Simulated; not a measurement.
# Interface layers in Mo/SiC/Mo, part 2 of 6

The clean Mo/SiC/Mo junction against two with a changed interface. Both electrodes are Mo bcc(001); the barrier is SiC zinc blende(001) (Si and Si faces). In the first transport cell, after relaxation, the nearest pair of electrode and barrier is Mo–Si at 2.65 Å, at a slant, at the lower face and Mo–Si at 2.65 Å, at a slant, at the upper one. Added layers are forced onto the same net, whatever their own spacing. All share a net of side 3.15 Å, which strains the lower electrode by +0.0 % and the barrier by +1.7 %, against typed lattice constants near PBE's. The first steps treat the bulk electrodes alone.

PBE DFT, plane waves, PAW files (the session's first sound run).

So far: Set-up; Layer spacing of the electrode.

### 3. Relaxation, 17 atoms

System of this step: Mo/SiC/Mo. The cell holds 17 atoms: 8 Mo, 5 Si and 4 C. Cell: a = 3.150 Å, b = 3.150 Å, c = 37.157 Å, α = 90.0°, β = 90.0°, γ = 90.0°. Vacuum lies along c.

Tunnelling depends exponentially on distance, so the interfaces are relaxed first. A short slab in vacuum serves: only the barrier and the layers next to it are taken over, and later cells can add or drop layers in the barrier's middle. The dipole correction removes the field that unlike faces would set up across the vacuum.

input.yaml reads:

```yaml
crystal:
  lattice:
    - [3.15, 0.0, 0.0]
    - [0.0, 3.15, 0.0]
    - [0.0, 0.0, 37.1573666823]
  atoms:
    - { symbol: Mo, position: [0.5, 0.5, 0.2153005101] }
    - { symbol: Mo, position: [0.0, 0.0, 0.257687798] }
    - { symbol: Mo, position: [0.5, 0.5, 0.3000750859] }
    - { symbol: Mo, position: [0.0, 0.0, 0.3424623738] }
    - { symbol: Si, position: [0.5, 0.5, 0.3835315987] }
    - { symbol: C, position: [0.0, 0.5, 0.412648699] }
    - { symbol: Si, position: [0.0, 0.0, 0.4417657993] }
    - { symbol: C, position: [0.5, 0.0, 0.4708828997] }
    - { symbol: Si, position: [0.5, 0.5, 0.5] }
    - { symbol: C, position: [0.0, 0.5, 0.5291171003] }
    - { symbol: Si, position: [0.0, 0.0, 0.5582342007] }
    - { symbol: C, position: [0.5, 0.0, 0.587351301] }
    - { symbol: Si, position: [0.5, 0.5, 0.6164684013] }
    - { symbol: Mo, position: [0.0, 0.0, 0.6575376262] }
    - { symbol: Mo, position: [0.5, 0.5, 0.6999249141] }
    - { symbol: Mo, position: [0.0, 0.0, 0.742312202] }
    - { symbol: Mo, position: [0.5, 0.5, 0.7846994899] }
kpoints:
  mp_grid: { grid: [8, 8, 1] }
scf:
  occupations: { method: fermi_dirac, width: 0.1 }
  max_iter: 150
hamiltonian:
  xc: pbe
efield:
  axis: 3
  dipole_correction: true
relax:
  f_tol: 0.04
  max_steps: 60
output:
  forces: true
```

Run with:

```console
> dft run input.yaml --threads 4 --pin off --max-ram 12288MiB --backend cpu --events-out ev --progress --plain --runs-dir out
```

Numbers of over 12 decimals in the logs are rounded to 6 here.

The program printed:

```text
[...]
Crystal: 17 atoms, lattice volume = 368.694 Å³
Basis set: ecut = 420 eV, 7269 PW (Γ), exchange–correlation on 48×48×500 points (8 copies of the dense FFT grid, shifted against one another)
Bands: 91, of which v1, the nominal top of the filled ones, is band 74 counted from 1 (73 counted from 0)
Symmetry: 4 space group operations
k-points: 25 of 64
[...]
SCF iter   1: F=—  HF=-43826.399224 eV  |F-HF|=—  |Δ(HF+E_count)|=         —  Δρ=7.42e-3  dr2=1.65e0  ethr=1.77e-3  p=0.000 e·Å  D=1.53e-13 V/Å  ΔV_dip=-0.00 eV  dr2_dipole=3.69e-8  V_vac-E_F(+/−)=4.07/4.07 eV  ⟨swp⟩=8.4  Hψ=11104  notcnv=0
efield: sawtooth ramp at fractional position 0.9500 (placed from the atoms, in the widest stretch of the axis that holds none; the zero of the levels goes with the place), width 0.1000; the density the first Hamiltonian is built on has a dipole p = 0.000 e·Å; the dipole correction subtracts the counter field D = 1.53e-13 V/Å, which shifts the + side's vacuum level by -0.00 eV against the − side's; the planar-averaged density in the ramp window peaks in size at 1.2e-4 e/Å³
[...]
SCF iter   2: F=—  HF=-43826.337128 eV  |F-HF|=—  |Δ(HF+E_count)|=   6.21e-2  Δρ=4.94e-3  dr2=2.65e-1  ethr=1.12e-3  p=-0.000 e·Å  D=-5.95e-6 V/Å  ΔV_dip=0.00 eV  dr2_dipole=2.11e-7  V_vac-E_F(+/−)=3.92/3.92 eV  ⟨swp⟩=2.2  Hψ=2965  notcnv=0
[...]
SCF iter   6: F=-43826.319841 eV  HF=-43826.319875 eV  |F-HF|=3.36e-5  |Δ(HF+E_count)|=   1.59e-5  Δρ=6.14e-5  dr2=3.79e-5  ethr=2.70e-8  p=-0.000 e·Å  D=-4.14e-7 V/Å  ΔV_dip=0.00 eV  dr2_dipole=2.44e-10  V_vac-E_F(+/−)=3.91/3.91 eV  ⟨swp⟩=5.1  Hψ=8344  notcnv=0
WARN: efield: at this solve's end the planar-averaged density reaches 1.25e-5 e/Å³ inside the ramp window [0.9231, 0.0769] (bound 1e-5 e/Å³); the window's nearer edge stands 5.14 Å from this solve's nearest atom along the axis. Its work functions, free energy, forces, stress, dipole, levels and responses can be off, and this figure does not tell by how much. A short vacuum, a low `basis.ecutwfc` or `basis.ecutrho_ratio` and negative occupations (`scf.occupations.method`) can put density there. See the manual's quickstart, § The vacuum guard
SCF 1 converged in 6 iterations: F = -43826.319841 eV  dr2 = 3.79e-5
[...]
relax step   1: F+E_penalty+E_count = -43826.31984148 eV  Δ(F+E_penalty+E_count) = +0.000e0 eV  max|allowed force component| = 1.928e0 eV/Å  Δτ_max = 0.0000 Å  (6 SCF iters, dr2 threshold 4.00e-5 eV, accepted)
[...]
SCF iter   1: F=—  HF=-43826.902441 eV  |F-HF|=—  |Δ(HF+E_count)|=         —  Δρ=1.24e-2  dr2=6.62e-1  ethr=3.86e-4  p=-0.000 e·Å  D=-4.14e-7 V/Å  ΔV_dip=0.00 eV  dr2_dipole=7.11e-13  V_vac-E_F(+/−)=3.98/3.98 eV  ⟨swp⟩=1.9  Hψ=8556  notcnv=0
efield: sawtooth ramp at fractional position 0.9500 (handed on by an earlier solve), width 0.1000; the density the first Hamiltonian is built on has a dipole p = -0.000 e·Å; the dipole correction subtracts the counter field D = -4.14e-7 V/Å, which shifts the + side's vacuum level by +0.00 eV against the − side's; the planar-averaged density in the ramp window peaks in size at 1.1e-5 e/Å³
eigensolver tolerance schedule calibrated: the retry pair's looser diagonalisation under-reported the residual by θ = 0.14 (0.15/decade); ethr = c·dr2/N_el runs at the constant in force after the calibration composes with the one it found (an armed cap, an earlier calibration), c = 4.4e-2
[...]
SCF iter   2: F=—  HF=-43826.905667 eV  |F-HF|=—  |Δ(HF+E_count)|=   3.23e-3  Δρ=6.96e-3  dr2=4.61e-1  ethr=1.96e-4  p=-0.000 e·Å  D=-4.11e-7 V/Å  ΔV_dip=0.00 eV  dr2_dipole=1.50e-8  V_vac-E_F(+/−)=3.84/3.84 eV  ⟨swp⟩=3.1  Hψ=5139  notcnv=0
[...]
SCF iter   6: F=-43826.858191 eV  HF=-43826.858226 eV  |F-HF|=3.52e-5  |Δ(HF+E_count)|=   8.59e-5  Δρ=7.95e-5  dr2=5.29e-5  ethr=2.96e-8  p=-0.000 e·Å  D=-1.07e-7 V/Å  ΔV_dip=0.00 eV  dr2_dipole=7.86e-12  V_vac-E_F(+/−)=3.86/3.86 eV  ⟨swp⟩=3.0  Hψ=8944  notcnv=0
SCF 2 converged in 6 iterations: F = -43826.858191 eV  dr2 = 5.29e-5
relax step   2: F+E_penalty+E_count = -43826.85819057 eV  Δ(F+E_penalty+E_count) = -5.383e-1 eV  max|allowed force component| = 1.086e0 eV/Å  Δτ_max = 0.1948 Å  (6 SCF iters, dr2 threshold 1.00e-4 eV, accepted)
SCF iter   1: F=—  HF=-43827.164070 eV  |F-HF|=—  |Δ(HF+E_count)|=         —  Δρ=1.73e-2  dr2=1.02e1  ethr=3.10e-3  p=-0.000 e·Å  D=-1.07e-7 V/Å  ΔV_dip=0.00 eV  dr2_dipole=8.97e-8  V_vac-E_F(+/−)=3.77/3.77 eV  ⟨swp⟩=4.8  Hψ=5287  notcnv=0
[...]
SCF iter   7: F=-43826.964746 eV  HF=-43826.964752 eV  |F-HF|=6.20e-6  |Δ(HF+E_count)|=   1.28e-6  Δρ=2.70e-5  dr2=1.51e-5  ethr=4.98e-8  p=0.000 e·Å  D=1.22e-7 V/Å  ΔV_dip=-0.00 eV  dr2_dipole=7.69e-10  V_vac-E_F(+/−)=3.83/3.83 eV  ⟨swp⟩=3.5  Hψ=8664  notcnv=0
SCF 3 converged in 7 iterations: F = -43826.964746 eV  dr2 = 1.51e-5
[...]
relax step   3: F+E_penalty+E_count = -43826.96474593 eV  Δ(F+E_penalty+E_count) = -1.066e-1 eV  max|allowed force component| = 3.961e-1 eV/Å  Δτ_max = 0.1528 Å  (7 SCF iters, dr2 threshold 7.37e-5 eV, accepted)
[...]
relax step   4: F+E_penalty+E_count = -43826.98495589 eV  Δ(F+E_penalty+E_count) = -2.021e-2 eV  max|allowed force component| = 1.266e-1 eV/Å  Δτ_max = 0.0528 Å  (6 SCF iters, dr2 threshold 2.09e-5 eV, accepted)
[...]
relax step   5: F+E_penalty+E_count = -43826.98716019 eV  Δ(F+E_penalty+E_count) = -2.204e-3 eV  max|allowed force component| = 3.593e-2 eV/Å  Δτ_max = 0.0088 Å  (6 SCF iters, dr2 threshold 1.63e-6 eV, accepted)
[...]
SCF iter   3: F=-43826.987160 eV  HF=-43826.987160 eV  |F-HF|=2.51e-8  |Δ(HF+E_count)|=   2.08e-8  Δρ=1.78e-6  dr2=3.27e-8  ethr=6.76e-11  p=-0.000 e·Å  D=-1.56e-8 V/Å  ΔV_dip=0.00 eV  dr2_dipole=4.13e-12  V_vac-E_F(+/−)=3.84/3.84 eV  ⟨swp⟩=2.9  Hψ=8434  notcnv=0
SCF 6 converged in 3 iterations: F = -43826.987160 eV  dr2 = 3.27e-8
relax step   6: F+E_penalty+E_count = -43826.98716027 eV  Δ(F+E_penalty+E_count) = -7.523e-8 eV  max|allowed force component| = 3.591e-2 eV/Å  Δτ_max = 0.0000 Å  (3 SCF iters, accepted)
SCF converged after 3 iterations
Free energy (F): -43826.987160 eV
[...]
Internal energy: -43826.759594 eV  (E = F + TS)
E sigma→0 (E₀):  -43826.873377 eV
Entropy (-TS):   -0.227566 eV (-13.386 meV/atom)
Fermi energy:    8.522335 eV
Dipole field:    D = 0.000002 V/Å  (p = 0.000004 e·Å, saw-weighted, corrected)
Work function:   Φ+ = 3.8366 eV   Φ− = 3.8368 eV
Levels:          The Fermi level and band energies are counted from a zero that moves with the ramp; work functions are not
[...]
--- Forces (eV/Å), atoms counted from 1 ---
  atom   1  Mo     0.00000000     0.00000000     0.00722173
  atom   2  Mo     0.00000000     0.00000000     0.01453413
  atom   3  Mo     0.00000000     0.00000000    -0.03043870
  atom   4  Mo     0.00000000     0.00000000     0.02756939
  atom   5  Si     0.00000000     0.00000000    -0.03505960
  atom   6  C      0.00000000     0.00000000     0.03590990
  atom   7  Si     0.00000000     0.00000000    -0.02477008
  atom   8  C      0.00000000     0.00000000     0.00382651
  atom   9  Si     0.00000000     0.00000000     0.00000350
  atom  10  C      0.00000000     0.00000000    -0.00383295
  atom  11  Si     0.00000000     0.00000000     0.02477771
  atom  12  C      0.00000000     0.00000000    -0.03591047
  atom  13  Si     0.00000000     0.00000000     0.03505652
  atom  14  Mo     0.00000000     0.00000000    -0.02752325
  atom  15  Mo     0.00000000     0.00000000     0.03044207
  atom  16  Mo     0.00000000     0.00000000    -0.01456160
  atom  17  Mo     0.00000000     0.00000000    -0.00724811
  max |Σ_I F_I| component: 3.31e-6 eV/Å
--- Relaxed structure (6 steps of the walk, 6 accepted, 0 SCFs on fresh bases) ---
  F+E_penalty+E_count = -43826.98716027 eV   max|allowed force component| = 3.591e-2 eV/Å
  atoms:
    - { symbol: Mo, position: [0.5, 0.5, 0.221392] }
    - { symbol: Mo, position: [0.0, 0.0, 0.257993] }
    - { symbol: Mo, position: [0.5, 0.5, 0.302339] }
    - { symbol: Mo, position: [0.0, 0.0, 0.342528] }
    - { symbol: Si, position: [0.5, 0.5, 0.381193] }
    - { symbol: C, position: [0.0, 0.5, 0.412723] }
    - { symbol: Si, position: [0.0, 0.0, 0.441897] }
    - { symbol: C, position: [0.5, 0.0, 0.470871] }
    - { symbol: Si, position: [0.5, 0.5, 0.500000] }
    - { symbol: C, position: [0.0, 0.5, 0.529129] }
    - { symbol: Si, position: [0.0, 0.0, 0.558103] }
    - { symbol: C, position: [0.5, 0.0, 0.587277] }
    - { symbol: Si, position: [0.5, 0.5, 0.618807] }
    - { symbol: Mo, position: [0.0, 0.0, 0.657472] }
    - { symbol: Mo, position: [0.5, 0.5, 0.697661] }
    - { symbol: Mo, position: [0.0, 0.0, 0.742007] }
    - { symbol: Mo, position: [0.5, 0.5, 0.778608] }
```

Elapsed: 1.7 min, on 4 threads of Arm Neoverse V1, shared host; peak memory 1.3 GiB.

The steps of the relaxation:

| step | energy less that of the first step (eV) | largest force component (eV/Å) |
| --- | --- | --- |
| 1 | 0.0000 | 1.9282 |
| 2 | -0.5384 | 1.0860 |
| 3 | -0.6449 | 0.3961 |
| 4 | -0.6651 | 0.1266 |
| 5 | -0.6673 | 0.0359 |
| 6 | -0.6673 | 0.0359 |

Forces are held to the 4 operations that the run works with; a distortion that breaks them can't arise in this run.

The atoms that moved most (Å):

```
atom     dx     dy      dz  length
 Mo1  0.000  0.000   0.226   0.226
Mo17  0.000  0.000  -0.226   0.226
 Si5  0.000  0.000  -0.087   0.087
Si13  0.000  0.000   0.087   0.087
 Mo3  0.000  0.000   0.084   0.084
Mo15  0.000  0.000  -0.084   0.084
 Mo2  0.000  0.000   0.011   0.011
Mo16  0.000  0.000  -0.011   0.011
```

Final coordinates:

```cif
data_structure
_symmetry_space_group_name_H-M 'P 1'
_symmetry_Int_Tables_number 1
_cell_length_a 3.1500
_cell_length_b 3.1500
_cell_length_c 37.1574
_cell_angle_alpha 90.000
_cell_angle_beta 90.000
_cell_angle_gamma 90.000
_cell_volume 368.69
loop_
_atom_site_label
_atom_site_type_symbol
_atom_site_fract_x
_atom_site_fract_y
_atom_site_fract_z
_atom_site_occupancy
Mo1 Mo 0.50000 0.50000 0.22139 1
Mo2 Mo 0.00000 0.00000 0.25799 1
Mo3 Mo 0.50000 0.50000 0.30234 1
Mo4 Mo 0.00000 0.00000 0.34253 1
Si5 Si 0.50000 0.50000 0.38119 1
C6 C 0.00000 0.50000 0.41272 1
Si7 Si 0.00000 0.00000 0.44190 1
C8 C 0.50000 0.00000 0.47087 1
Si9 Si 0.50000 0.50000 0.50000 1
C10 C 0.00000 0.50000 0.52913 1
Si11 Si 0.00000 0.00000 0.55810 1
C12 C 0.50000 0.00000 0.58728 1
Si13 Si 0.50000 0.50000 0.61881 1
Mo14 Mo 0.00000 0.00000 0.65747 1
Mo15 Mo 0.50000 0.50000 0.69766 1
Mo16 Mo 0.00000 0.00000 0.74201 1
Mo17 Mo 0.50000 0.50000 0.77861 1
```

This step gave:

| Property | Result |
| --- | --- |
| free energy | -43826.9872 eV |
| Fermi energy | 8.522 eV |

The largest force component on a free atom ends at 0.036 eV/Å. At one or more of this run's solves the program warned of density in the dipole ramp over its bound, where dipole, forces and levels can be off.

(Continued in part 3 of 6.)

[Logs are printed without paths, hosts, clocks, repeated set-up lines and the standing remarks that a program may print on its own settings, such as how far it seeks lower states.]

[Hosts, paths, dates, database ids (printed as entryN), source tags and the programs' standing remarks are cut or masked in the printed files.]
